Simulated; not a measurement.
**Ga2AsP (zincblende [001] superlattice) (P-4m2): band gap by G0W0 on PBEsol**

Aim: the quasiparticle gap of Ga2AsP (zincblende [001] superlattice) (P-4m2), starting from PBEsol.

Program: an electronic-structure code. Level of theory: PBEsol, then G0W0 on it, plane waves, PAW. Results are calculated unless marked as measured.

Report form: the programs' logs are mostly left out.

The structure was built from a prototype and need not be the compound's stable phase.

### Step 1. Starting point

Symmetry: P-4m2, No. 115, tetragonal system. The conventional cell has a = 3.926 Å, b = 3.926 Å, c = 11.108 Å, α = 90.00°, β = 90.00°, γ = 90.00°. Nearest to Ga lie 2 P at 2.38 Å and 2 As at 2.43 Å. Nearest to As lie 4 Ga at 2.43 Å. Nearest to Ga lie 4 As at 2.43 Å. Nearest to P lie 4 Ga at 2.38 Å. Nearest to Ga lie 4 P at 2.38 Å. It derives from GaAs. Farther neighbours are not listed.

The start is a generated structure, not a measured one.

The logs state that the PAW files were generated under PBE.

### Step 2. Relaxation

The structure is relaxed first.

This step: DFT, PBEsol, plane waves, PAW; PAW set soft_1.

The input, input.yaml:

```yaml
crystal:
  lattice:
    - [3.9259275598, 0.0, 0.0]
    - [0.0, 3.9259275598, 0.0]
    - [0.0, 0.0, 11.1079184345]
  atoms:
    - { symbol: Ga, position: [0.0, 0.0, 0.0602133429] }
    - { symbol: As, position: [0.5, 0.0, 0.1897866571] }
    - { symbol: Ga, position: [0.5, 0.5, 0.3193599712] }
    - { symbol: As, position: [0.0, 0.5, 0.4489332853] }
    - { symbol: Ga, position: [0.0, 0.0, 0.5785065994] }
    - { symbol: P, position: [0.5, 0.0, 0.6989332853] }
    - { symbol: Ga, position: [0.5, 0.5, 0.8193599712] }
    - { symbol: P, position: [0.0, 0.5, 0.9397866571] }
kpoints:
  mp_grid: { grid: [6, 6, 2] }
hamiltonian:
  xc: pbesol
  pseudopotentials: { kind: paw, paw: { folder: soft_1 }, xc_functional: pbe }
scf:
  occupations: { method: fermi_dirac, width: 0.02 }
relax:
  f_tol: 0.015
  max_steps: 100
  cell: {}
```

Run with:

```console
dft run input.yaml --threads 8 --pin off --max-ram 17510MiB --backend cpu --events-out ev --progress --plain --runs-dir out
```

Elapsed: 7.8 s, on 8 threads of Arm Neoverse V2, shared host; peak memory 0.73 GiB.

Step by step:

```csv
step,energy less that of the first step (eV),largest force component (eV/Å),pressure (GPa),volume (Å³)
1,0.0000,0.0138,-0.21,171.21
2,-0.0006,0.0056,-0.04,170.82
3,-0.0006,0.0006,0.00,170.73
4*,-0.0005,0.0006,0.00,170.73
```

Relaxation steps marked * repeat the geometry before them on a plane-wave basis chosen anew for their cell, so energy and pressure can jump there.

Forces are held to the 8 operations that the run works with; a distortion that breaks them can't arise in this run.

```csv
"conventional cell, symmetrised",before,after,change
a (Å),3.926,3.926,+0.0 %
b (Å),3.926,3.926,+0.0 %
c (Å),11.108,11.077,-0.3 %
volume (Å³/atom),21.40,21.34,-0.3 %
```

### Step 3. The PBEsol band structure

Levels along a band path and on the mesh show where this functional puts the band edges.

The input, input.yaml:

```yaml
crystal:
  lattice:
    - [3.9259473074, 0.0, 0.0]
    - [0.0, 3.9259473074, 0.0]
    - [0.0, 0.0, 11.0769864183]
  atoms:
    - { symbol: Ga, position: [0.0, 0.0, 0.0602152032] }
    - { symbol: As, position: [0.5, 0.0, 0.1898820111] }
    - { symbol: Ga, position: [0.5, 0.5, 0.3193599712] }
    - { symbol: As, position: [0.0, 0.5, 0.4488379313] }
    - { symbol: Ga, position: [0.0, 0.0, 0.5785047392] }
    - { symbol: P, position: [0.5, 0.0, 0.6988655742] }
    - { symbol: Ga, position: [0.5, 0.5, 0.8193599712] }
    - { symbol: P, position: [0.0, 0.5, 0.9398543682] }
kpoints:
  mp_grid: { grid: [6, 6, 2] }
  band_path:
    path:
      - [[0.0, 0.0, 0.0], [0.0, 0.5, 0.0], [0.5, 0.5, 0.0], [0.0, 0.0, 0.0], [0.0, 0.0, 0.5], [0.0, 0.5, 0.5], [0.5, 0.5, 0.5], [0.0, 0.0, 0.5]]
      - [[0.0, 0.5, 0.0], [0.0, 0.5, 0.5]]
      - [[0.5, 0.5, 0.0], [0.5, 0.5, 0.5]]
    npoints: 10
hamiltonian:
  xc: pbesol
  pseudopotentials: { kind: paw, paw: { folder: soft_1 }, xc_functional: pbe }
scf:
  occupations: { method: fermi_dirac, width: 0.02 }
  n_extra_bands: 6
output:
  eigenvalues: true
  forces: true
  stress: true
  write_density: true
  write_potential: true
  elf: true
  volumetric_format: npy
```

The job ended after 8.7 s (8 threads; peak memory 1 GiB; 67 s of CPU time).

Numbers from this step:

| Item | Value |
| --- | --- |
| pressure | -6.69e-5 GPa |
| filled bands | 46 |
| gap | 1.050 eV |
| valence top at | Γ |
| conduction bottom at | Γ |
| least direct gap | 1.050 eV |

Over mesh and path the gap is 1.050 eV, direct, at k = Γ.

Electronic bands along the path, in eV, zero at the top of the highest nominally filled band:

```csv
point,band 43,band 44,band 45,band 46,band 47,band 48,band 49,band 50
Γ,-1.68,-0.04,0.00,0.00,1.05,1.35,1.41,1.93
halfway,-1.56,-1.41,-1.40,-0.26,1.84,2.34,2.42,2.60
X,-1.17,-1.17,-0.93,-0.92,1.21,1.21,2.81,2.82
halfway,-2.52,-2.52,-2.00,-2.00,2.61,2.61,3.09,3.13
M,-2.73,-2.73,-2.73,-2.73,1.40,1.40,1.62,1.62
halfway,-1.75,-1.73,-1.25,-1.25,1.96,2.78,2.86,3.45
Γ,-1.68,-0.04,0.00,0.00,1.05,1.35,1.41,1.93
halfway,-1.25,-0.75,-0.19,-0.19,1.28,1.46,1.73,1.91
Z,-0.85,-0.85,-0.51,-0.51,1.27,1.39,2.23,2.28
halfway,-0.88,-0.74,-0.68,-0.50,1.61,1.73,2.02,2.38
R,-1.54,-1.52,-0.94,-0.92,2.15,2.16,2.35,2.36
halfway,-2.13,-2.10,-2.07,-2.03,2.07,2.09,2.33,2.35
A,-3.19,-3.14,-3.04,-3.04,2.38,2.38,2.69,2.69
halfway,-2.39,-2.31,-1.35,-1.32,3.08,3.10,3.30,3.34
Z,-0.85,-0.85,-0.51,-0.51,1.27,1.39,2.23,2.28
jump to X,-1.17,-1.17,-0.93,-0.92,1.21,1.21,2.81,2.82
halfway,-1.54,-1.53,-0.93,-0.92,1.58,1.58,2.70,2.70
R,-1.54,-1.52,-0.94,-0.92,2.15,2.16,2.35,2.36
jump to M,-2.73,-2.73,-2.73,-2.73,1.40,1.40,1.62,1.62
halfway,-2.89,-2.88,-2.85,-2.85,1.70,1.70,1.94,1.94
A,-3.19,-3.14,-3.04,-3.04,2.38,2.38,2.69,2.69
```

Electrostatic potential energy in the ca plane at fractional y = 0.000, with atoms of Ga and As and P within 0.2 Å of it. With pseudopotentials it is smooth inside the atoms' cores, unlike the true potential.

Ten even steps from '0' (-31 eV) to '9' (37 eV), each cell a mean:
```
5996455666666654599745566666654
4454455556666655445445556666655
5444433455666665544443345666665
5554345335666666555410014566666
6653489535566666665300003566666
6554378435566666655300004566666
5554333345666665555431135566665
4444444556666655444444555666655
4775455566666654477545566666654
6997455666666654699845566666654
```
Columns run along c (11.1 Å; values clipped at the 3rd and 97th percentile), rows up along a (3.9 Å). Atoms in or near the plane, at fractional coordinates: Ga at (0.06, 0.00), As at (0.19, 0.50), Ga at (0.58, 0.00), P at (0.70, 0.50).

ELF in the ca plane at fractional y = 0.000, with atoms of Ga and As and P within 0.2 Å of it. It is the smooth field of the valence electrons, not physical close to the nuclei.

Ten even steps from '0' (0.01) to '9' (0.90), each cell a mean:
```
1001233100000122100123210000122
2223576431000012222357642000012
2346877653100001234799875200001
1367743565200000137995467520000
0367400366310000037840058630000
1367511466310000137971158620000
2358865665200001236998776410001
2234787642000012223589763100012
2102354310000122210235421000022
1000232000000122100022200000122
```
Columns run along c (11.1 Å), rows up along a (3.9 Å). Atoms in or near the plane, at fractional coordinates: Ga at (0.06, 0.00), As at (0.19, 0.50), Ga at (0.58, 0.00), P at (0.70, 0.50).

### Step 4. G0W0 on the 4×4×2 mesh

G0W0 replaces the xc potential by a self-energy built once from the orbitals of the start. Levels are corrected in the window of bands that the input names, at points of the mesh.

This step: G0W0 on PBEsol, plane waves, PAW; PAW set soft_1.

input.yaml, the sections that differ from step 3:

```yaml
kpoints:
  mp_grid: { grid: [4, 4, 2] }
scf:
  occupations: { method: fixed }
gw:
  n_empty_bands: 331
  ecut_chi: 90.0
  qp_bands: [v2, c2]
  qp_kpoints: band_edges
  screening: { model: contour_deformation }
# crystal, hamiltonian: as in step 3
# output: removed
```

Elapsed: 98 s, on 8 threads; peak memory 4 GiB; 12 min of CPU time.

Numbers from this step:

- bands summed: 377
- RPA ε∞ on this mesh (eigenvalues): 18.85, 22.39, 22.39
- plane waves in the screening matrix: 325
- q-points in the mesh: 32
- G0W0 gap over the corrected points: 1.799 eV
- k of the valence top: 0, 0, 0
- k of the conduction bottom: 0, 0, 0
- starting gap on the mesh: 1.044 eV
- Z at the valence top: 0.7623
- Z at the conduction bottom: 0.7813
- least direct G0W0 gap over the corrected points: 1.799 eV

Over 8 of 12 irreducible mesh points the G0W0 gap is 1.799 eV, direct, at k = Γ. The PBEsol gap of this run on the mesh is 1.044 eV. Other states bound it: the two that bound the G0W0 gap lie 1.338 eV apart in PBEsol, so state for state the correction is 1.799 − 1.338 = +0.461 eV, while gap against gap it is 1.799 − 1.044 = +0.755 eV. The start of this run differs from the step before in mesh (6×6×2 and 4×4×2).

Labels follow the order of the start: v1 is the top filled band, c1 the lowest empty one; levels that stay degenerate share a row, the window can cut a multiplet, doubted levels are not marked in this list, bands outside the window were not corrected, and the list may be a part of the corrected levels. The levels before and after the correction (eV, zero at the valence-band top of each column):

```csv
,conduction bottom,valence top
Kohn-Sham,1.04,0.00
G0W0,1.80,0.00
```

```csv
,level,occupation,energy (eV)
Kohn-Sham,Γ v2-v1,2,0.000
Kohn-Sham,Γ c1,0,1.044
Kohn-Sham,Γ c2,0,1.338
G0W0,Γ v2-v1,2,0.000
G0W0,Γ c1,0,1.938
G0W0,Γ c2,0,1.799
```

The parts of the quasiparticle energy for the two states that bound the G0W0 gap, in eV on the run's own scale (QP = start + Σx + Σc − Vxc, with Σc at the quasiparticle energy):

```csv
edge,k,band,start,Σx,Σc,Vxc,Z,QP
valence top,Γ,45,7.504,−17.076,1.330,−15.409,0.762,7.166
conduction bottom,Γ,48,8.842,−6.782,−3.818,−10.724,0.781,8.965
```

### Step 5. Spin-orbit coupling

This run has two-component orbitals with spin-orbit coupling.

This step: DFT, PBEsol with spin-orbit coupling, plane waves, PAW; PAW set soft_1.

Edit input.yaml of step 4 so:

```diff
@@ -15,13 +15,24 @@
 kpoints:
-  mp_grid: { grid: [4, 4, 2] }
+  mp_grid: { grid: [6, 6, 2] }
+  band_path:
+    path:
+      - [0.0, 0.0, 0.0]
+      - [0.0, 0.5, 0.0]
+      - [0.5, 0.5, 0.0]
+      - [0.0, 0.0, 0.5]
+      - [0.0, 0.5, 0.5]
+      - [0.5, 0.5, 0.5]
+    npoints: 1
 hamiltonian:
   xc: pbesol
-  pseudopotentials: { kind: paw, paw: { folder: soft_1 }, xc_functional: pbe }
+  pseudopotentials: { kind: paw_fr, paw: { folder: soft_1 }, xc_functional: pbe }
 scf:
-  occupations: { method: fixed }
-gw:
-  n_empty_bands: 331
-  ecut_chi: 90.0
-  qp_bands: [v2, c2]
-  qp_kpoints: band_edges
-  screening: { model: contour_deformation }
+  occupations: { method: fermi_dirac, width: 0.02 }
+  n_extra_bands: 12
+magnetization:
+  noncollinear: true
+  spin_orbit: true
+output:
+  eigenvalues: true
+  forces: true
+  stress: true
```

Run time: 23 s. Hardware: 8 threads; peak memory 3 GiB.

Numbers from this step:

* pressure: -0.01335 GPa
* gap: 0.9717 eV
* valence top at: Γ
* conduction bottom at: Γ
* least direct gap: 0.9717 eV

Over mesh and listed points the gap is 0.972 eV, direct, at k = Γ. PBEsol+SOC against PBEsol: 0.972 − 1.050 = −0.078 eV, with the same mesh, set of files (read in its fully relativistic form for the spin-orbit run) and cutoff, and both edges at the same k points. The spin-orbit run sees mesh and listed points alone, so its gap is an upper bound: the coupling can move an edge off these points, the more so as this crystal has no centre of inversion, and the change over the zone, its sign included where it is small, is not known.

### Step 6. Side by side

Each gap is the least one over the points named; times are wall times on shared hosts, not benchmarks. A G0W0 time includes the run's own self-consistent start. Runs with listed points see these and the mesh alone, so an edge that moves elsewhere is missed. Rows marked * are further runs, not shown as steps, whose inputs differ from the G0W0 step on the same start in the columns given; solver thresholds can differ too.

```csv
level,mesh,"files, cutoff","bands summed, screening",points,gap (eV),valence top,conduction bottom,least direct gap (eV),time
PBEsol,6×6×2,"soft_1 PAW, 420 eV",-,mesh and path,1.050,Γ,Γ,1.050,8.7 s
PBEsol+SOC,6×6×2,"soft_1 PAW, 420 eV",-,mesh and listed points,0.972,Γ,Γ,0.972,23 s
G0W0@PBEsol*,4×4×2,"soft_1 PAW, 420 eV","129, 36 eV",8 of 12 irreducible mesh points,1.550,Γ,Γ,1.550,19 s
G0W0@PBEsol,4×4×2,"soft_1 PAW, 420 eV","377, 90 eV",8 of 12 irreducible mesh points,1.799,Γ,Γ,1.799,98 s
```

### Step 7. Outcome

```
PBEsol gap over mesh and path                        : 1.050 eV, direct, at k = Γ
G0W0@PBEsol gap over 8 of 12 irreducible mesh points : 1.799 eV, direct, at k = Γ
PBEsol+SOC gap over mesh and listed points           : 0.972 eV
GW settings                                          : 4×4×2 mesh, 331 empty bands, screening to 90 eV, PAW set soft_1 files
known limits                                         : finite bands, screening cutoff and k mesh; no spin-orbit coupling in G0W0; d shells not analysed; screening cutoff under 40 eV in some runs
```

Over 8 of 12 irreducible mesh points the G0W0 gap is 1.799 eV, direct, at k = Γ. The PBEsol gap of this run on the mesh is 1.044 eV. Other states bound it: the two that bound the G0W0 gap lie 1.338 eV apart in PBEsol, so state for state the correction is 1.799 − 1.338 = +0.461 eV, while gap against gap it is 1.799 − 1.044 = +0.755 eV. The valence state moves by 7.166 − 7.504 = −0.338 eV and the conduction state by 8.965 − 8.842 = +0.123 eV, on the run's own scale; with 129 bands the edge states move by +0.211 and +0.423 eV, so the split between the edges depends on the bands and cutoff. Both edges that PBEsol shows over mesh and path lie at k points where levels were corrected. Levels at other points were not corrected, so a lower G0W0 gap elsewhere in the zone is not ruled out. From 129 bands and 36 eV to 377 bands and 90 eV the gap moves by 1.799 − 1.550 = +0.249 eV; bands and screening cutoff rise together, so their parts are not told apart. Two runs can't test a law of convergence, so the limit is not known. PBEsol+SOC against PBEsol: 0.972 − 1.050 = −0.078 eV, with the same mesh, set of files (read in its fully relativistic form for the spin-orbit run) and cutoff, and both edges at the same k points. The spin-orbit run sees mesh and listed points alone, so its gap is an upper bound: the coupling can move an edge off these points, the more so as this crystal has no centre of inversion, and the change over the zone, its sign included where it is small, is not known. What spin-orbit coupling does to the G0W0 levels was not computed, so no sum with the G0W0 gap is formed. The G0W0 runs are scalar-relativistic. One-shot GW is known to converge slowly in bands for compounds with shallow d shells. The cell holds Ga; the filling of the d shell and its place against the gap were not analysed here. No pair of G0W0 runs that differ in the mesh alone is shown (4×4×2 is a supercell whose nearest images lie 16 Å apart), so the error from the mesh is not known here. G0W0 is shown with one set of atomic data (soft_1 PAW), so the error from the files is not known here. A screening cutoff under 40 eV is crude: G0W0@PBEsol with 129 bands at 36 eV.

[Paths, hosts, dates, memory and timing lines, banners, echoed tables and standing remarks are left out of the program output.]

[Logs are printed without paths, hosts, clocks, repeated set-up lines and the standing remarks that a program may print on its own settings, such as how far it seeks lower states.]

[Runs of the session that timed out or met a known fault of the program may be left out.]

[Cells called generated may have been cut or substituted from an entry of the Crystallography Open Database or the Materials Project.]

[Hosts, paths, dates, database ids (printed as entryN), source tags and the programs' standing remarks are cut or masked in the printed files.]

[Where an RPA ε∞ is given, it is that of the G0W0 mesh and is not shown converged in it. Names of k-points follow the symmetry that the program found, which can be lower than the space group named. Band edges on a path are those of the sampled points; other points can move an edge, and change direct to indirect where valleys lie close.]

[Hybrid gaps are those of their k-mesh and are not shown converged in it.]
